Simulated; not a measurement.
# Simulated STM of W(110)-(2x1)-Mn, hollow site

Aim: Tersoff-Hamann images and vacuum spectra of W(110)-(2x1)-Mn, hollow site.

Main program and level: unnamed code; plane-wave DFT, PBE, built-in PAW, in the first sound run; inputs show where later runs differ.

### Step 1. The starting structure

The cell holds 9 atoms: 8 W and 1 Mn. Its edges and angles: a = 5.473 Å, b = 2.737 Å, c = 26.371 Å, α = 90.0°, β = 90.0°, γ = 70.5°. Vacuum lies along c.

### Step 2. Relaxation

The structure is relaxed first, because levels and dipoles at a surface follow the positions of the outer atoms.

The input, input.yaml:

```yaml
crystal:
  lattice:
    - [5.4732805519, 0.0, 0.0]
    - [0.9122134253, 2.5801291957, 0.0]
    - [0.0, 0.0, 26.3705493101]
  atoms:
    - { symbol: W, position: [0.0, 0.0, 0.3223292735] }
    - { symbol: W, position: [0.5, 0.0, 0.3223292735] }
    - { symbol: W, position: [0.25, 0.5, 0.4070623369] }
    - { symbol: W, position: [0.75, 0.5, 0.4070623369] }
    - { symbol: W, position: [0.0, 0.0, 0.4917954004] }
    - { symbol: W, position: [0.5, 0.0, 0.4917954004] }
    - { symbol: W, position: [0.25, 0.5, 0.5765284639] }
    - { symbol: W, position: [0.75, 0.5, 0.5765284639] }
    - { symbol: Mn, position: [0.42, 0.84, 0.6776707265], spin: 3.5 }
magnetization:
  spin_polarized: true
kpoints:
  mp_grid: { grid: [6, 11, 1] }
hamiltonian:
  xc: pbe
scf:
  occupations: { method: fermi_dirac, width: 0.1 }
  convergence: { dr2_threshold: 1.0e-08 }
efield:
  axis: 3
  dipole_correction: true
  ramp_position: 0.97
  ramp_width: 0.06
relax:
  f_tol: 0.015
  max_steps: 90
  constraints: [{ sites: [0, 1, 2, 3] }]
output:
  write_potential: true
  write_density: true
  volumetric_format: npy
```

On the command line:

```
$ dft run input.yaml --threads 4 --pin off --max-ram 12288MiB --backend cpu --events-out ev --progress --plain --runs-dir out
```

Then come: images and spectra; another functional: hamiltonian.xc = "lda"; another functional: hamiltonian.xc = "r2scan"; A changed input. Settings of the main run: cutoff 420 eV, 12×24×1 k-mesh, Fermi-Dirac occupations, smearing width 0.05 eV, collinear spin, surface W(110)-(2x1)-Mn, hollow site, biases (-0.05, -0.4, -1.2, 0.05, 0.4, 1.2) V, heights (3.5) Å, PAW set soft 2, starting moments 0 0 0 0 0 0 0 0 3.5 μB.

**Question.** What will these runs give for the empty states, sample bias +0.05 V, setpoint the mean density at 3.5 Å; empty states, sample bias +0.4 V, setpoint the mean density at 3.5 Å; and empty states, sample bias +1.2 V, setpoint the mean density at 3.5 Å?

The bright spots lie over Mn in the filled states and over Mn or, by bias and height, over a site between the upper atoms in the empty states, with corrugations from 0.45 to 0.84 Å. Between 3 and 5 Å the density falls as exp(−2κz) with κ from 0.88 to 1.05 Å⁻¹, so the current drops by a factor of 5.8 to 8.1 per ångström. A spin-polarised tip changes the corrugation; over all biases run the largest change is from 0.71 to 0.76 Å.

| Quantity | Value |
| --- | --- |
| work function | 3.51 eV |
| filled states, sample bias -0.05 V, setpoint the mean density at 3.5 Å | corrugation 0.68 Å, highest over Mn |
| empty states, sample bias +0.05 V, setpoint the mean density at 3.5 Å | corrugation 0.45 Å, highest over Mn |
| empty states, sample bias +0.4 V, setpoint the mean density at 3.5 Å | corrugation 0.71 Å, highest over Mn |
| empty states, sample bias +1.2 V, setpoint the mean density at 3.5 Å | corrugation 0.71 Å, highest 1.4 Å off the nearest upper atom (Mn) |

Windows of 0.1 eV or less hold few states of the mesh, so their images are sensitive to sampling. The Tersoff-Hamann model takes an s-wave tip and leaves out forces between tip and sample. The in-plane cell was held at the value typed in, not relaxed. The magnetic order is the one reached from the typed start; other orders were not compared. Spin-orbit coupling is left out, which matters for the bands of elements this heavy.

Wall times in the study that this comes from, which may hold more runs than are used here (MnW8, 9 atoms), all on 4 threads of Arm Neoverse V1, shared host:

| run | level | k-mesh | cutoff | wall time |
| --- | --- | --- | --- | --- |
| relaxation of atoms | PBE, spin-polarised | 6×11×1 | 420 eV | 13 min |
| SCF and DOS | PBE, spin-polarised | 12×24×1 | 420 eV | 12 min |
| SCF | LDA, spin-polarised | 12×24×1 | 420 eV | 12 min |
| SCF | r2SCAN, spin-polarised | 12×24×1 | 500 eV | 20 min |
| SCF (altered settings) | PBE, spin-polarised | 3×6×1 | 420 eV | 42 s |
| SCF (altered settings) | PBE | 12×24×1 | 420 eV | 3.8 min |

[Logs are printed without paths, hosts, clocks, repeated set-up lines and the standing remarks that a program may print on its own settings, such as how far it seeks lower states.]

[Hosts, paths, dates, database ids (printed as entryN), source tags and the programs' standing remarks are cut or masked in the printed files.]
